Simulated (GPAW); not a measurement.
# Co4 on Ru4 0001: parallel, opposed and spinless runs

Does Co4 on Ru4 0001 prefer parallel or opposed moments, or none?

Method: PBE; plane waves with GPAW's PAW setups, scalar-relativistic, in GPAW 26.7.0.

Report form: the programs' logs are mostly left out.

**1. The structure**

The cell holds 8 atoms: 4 Ru and 4 Co. Its edges and angles: a = 2.706 Å, b = 2.706 Å, c = 25.633 Å, α = 90.0°, β = 90.0°, γ = 120.0°. ideal sites on the substrate's mesh, layer spacings from atomic volumes, unrelaxed, 12 A of vacuum. Vacuum lies along c.

**2. Order 1, typed as ferro ++++**

Parallel moments need no larger cell; this start tests for a ferromagnetic state only.

The input, order1.py:

```python
import json
import numpy as np
from ase import Atoms
from ase.parallel import paropen, parprint
from gpaw import GPAW

atoms = Atoms(['Ru', 'Ru', 'Ru', 'Ru', 'Co', 'Co', 'Co', 'Co'],
    cell=[[2.706, 0.0, 0.0],
         [-1.353, 2.343465, 0.0],
         [0.0, 0.0, 25.6326]],
    scaled_positions=[[0.0, 0.0, 0.234077],
         [0.333333, 0.666667, 0.317745],
         [0.0, 0.0, 0.401413],
         [0.333333, 0.666667, 0.485081],
         [0.0, 0.0, 0.561059],
         [0.333333, 0.666667, 0.629347],
         [0.0, 0.0, 0.697635],
         [0.333333, 0.666667, 0.765923]],
    pbc=True,
    magmoms=[0.0, 0.0, 0.0, 0.0, 1.8, 1.8, 1.8, 1.8])
atoms.calc = GPAW(mode={'name': 'pw', 'ecut': 450},
    xc='PBE',
    kpts={'size': (18, 18, 1), 'gamma': True},
    occupations={'name': 'fermi-dirac', 'width': 0.05},
    convergence={'density': 1e-05, 'energy': 1e-05},
    maxiter=250,
    mixer={'name': 'pulay', 'beta': 0.03, 'nmaxold': 8, 'weight': 100},
    symmetry={'tolerance': 1e-4},
    txt='order1.txt')
e = atoms.get_potential_energy(force_consistent=True)
res = {'free_energy': e, 'energy_sigma0': atoms.get_potential_energy(), 'fermi_energy': atoms.calc.get_fermi_level()}
res['moments'] = atoms.get_magnetic_moments().tolist()
res['total'] = atoms.get_magnetic_moment()
parprint('site moments (muB):', np.round(res['moments'], 3))
parprint(f"total moment: {res['total']:.3f} muB")
parprint(f'free energy: {e:.6f} eV')
atoms.calc.write('order1.gpw')
with paropen('results.json', 'w') as f:
    json.dump(res, f)
```

Run with:

```bash
$ OMP_NUM_THREADS=1 mpirun -n 4 gpaw python order1.py > order1.log
```

Run time: 4.7 min. Hardware: 4 MPI ranks of Intel Xeon Platinum 8375C at 2.90GHz (Ice Lake), shared host; peak memory 1.2 GiB; 19 min of CPU time.

Spin moment in the augmentation sphere by atom:

| atom | spin moment in the augmentation sphere (μB) |
| --- | --- |
| Ru1 | -0.01 |
| Ru2 | 0.02 |
| Ru3 | -0.05 |
| Ru4 | -0.03 |
| Co5 | 1.35 |
| Co6 | 1.63 |
| Co7 | 1.73 |
| Co8 | 1.83 |

This step gave:

| Quantity | Value |
| --- | --- |
| magnetization | 6.272 μB |
| final state | ferromagnetic |

After 59 cycles the largest moment stands at 1.83 μB.

**3. Start 2: ferri +++-**

An opposed order shows whether the pairs that it reverses prefer unlike signs.

order2.py is the script of step 2 with these lines changed:

```diff
@@ -19,3 +19,3 @@
     pbc=True,
-    magmoms=[0.0, 0.0, 0.0, 0.0, 1.8, 1.8, 1.8, 1.8])
+    magmoms=[0.0, 0.0, 0.0, 0.0, 1.8, 1.8, 1.8, -1.8])
 atoms.calc = GPAW(mode={'name': 'pw', 'ecut': 450},
@@ -28,3 +28,3 @@
     symmetry={'tolerance': 1e-4},
-    txt='order1.txt')
+    txt='order2.txt')
 e = atoms.get_potential_energy(force_consistent=True)
@@ -36,3 +36,3 @@
 parprint(f'free energy: {e:.6f} eV')
-atoms.calc.write('order1.gpw')
+atoms.calc.write('order2.gpw')
 with paropen('results.json', 'w') as f:
```

Run with:

```bash
$ OMP_NUM_THREADS=1 mpirun -n 4 gpaw python order2.py > order2.log
```

It took 22 min on 4 MPI ranks; peak memory 1.2 GiB.

A smaller mixing step or another start is the usual next try.

**4. Start 3: no spin polarisation**

A run without seeds gives the energy of the state without moments.

nospin.py is the script of step 3 with these lines changed:

```diff
@@ -18,4 +18,3 @@
          [0.333333, 0.666667, 0.765923]],
-    pbc=True,
-    magmoms=[0.0, 0.0, 0.0, 0.0, 1.8, 1.8, 1.8, -1.8])
+    pbc=True)
 atoms.calc = GPAW(mode={'name': 'pw', 'ecut': 450},
@@ -28,11 +27,7 @@
     symmetry={'tolerance': 1e-4},
-    txt='order2.txt')
+    txt='nospin.txt')
 e = atoms.get_potential_energy(force_consistent=True)
 res = {'free_energy': e, 'energy_sigma0': atoms.get_potential_energy(), 'fermi_energy': atoms.calc.get_fermi_level()}
-res['moments'] = atoms.get_magnetic_moments().tolist()
-res['total'] = atoms.get_magnetic_moment()
-parprint('site moments (muB):', np.round(res['moments'], 3))
-parprint(f"total moment: {res['total']:.3f} muB")
 parprint(f'free energy: {e:.6f} eV')
-atoms.calc.write('order2.gpw')
+atoms.calc.write('nospin.gpw')
 with paropen('results.json', 'w') as f:
```

Run with:

```bash
$ OMP_NUM_THREADS=1 mpirun -n 4 gpaw python nospin.py > nospin.log
```

Wall time 1.8 min (4 MPI ranks); peak memory 1 GiB.

Numbers from this step:

* final state: non-magnetic (no spin polarisation)

It lies 233 meV a seeded atom over the first start.

**5. The states side by side**

These are free energies at a smearing of 0.05 eV, so its entropy term is in the differences. They are divided by the number of seeded atoms, so that cells of unlike size compare.

Orders:

| start | final state | typed order kept | energy over the lowest (meV a seeded atom) | largest site moment (μB) | net moment (μB a primitive cell) | mesh matched | CPU time (s) |
| --- | --- | --- | --- | --- | --- | --- | --- |
| ferro ++++ | ferromagnetic | yes | 0 | 1.832 | 6.272 | yes | 1126 |
| no spin polarisation | non-magnetic | - | 233.2 | 0 | 0 | yes | 431.9 |

**6. Outcome**

```
lower run                          : with moments
largest site moment                : 1.83 μB
next state                         : non-magnetic, 233 meV a seeded atom higher
energy gained by spin polarisation : 233 meV a seeded atom
```

No opposed order could be compared. The parallel start holds moments up to 1.83 μB. 1 start gave no converged result and is missing from the ranking; where cut off, the energy had nearly settled, +86.0 meV a seeded atom from the lowest. No antiferromagnetic order was obtained, so the session says nothing on how the moments order.

[Logs and program files are shortened in this print: banners, set-up blocks, solver, clock and traceback lines can be left out without a mark of their own.]

[Logs are printed without paths, hosts, clocks, repeated set-up lines and the standing remarks that a program may print on its own settings, such as how far it seeks lower states.]

[Hosts, paths, dates, database ids (printed as entryN), source tags and the programs' standing remarks are cut or masked in the printed files.]

[Where a cell is said to come from a database of computed structures, the database is the Materials Project.]
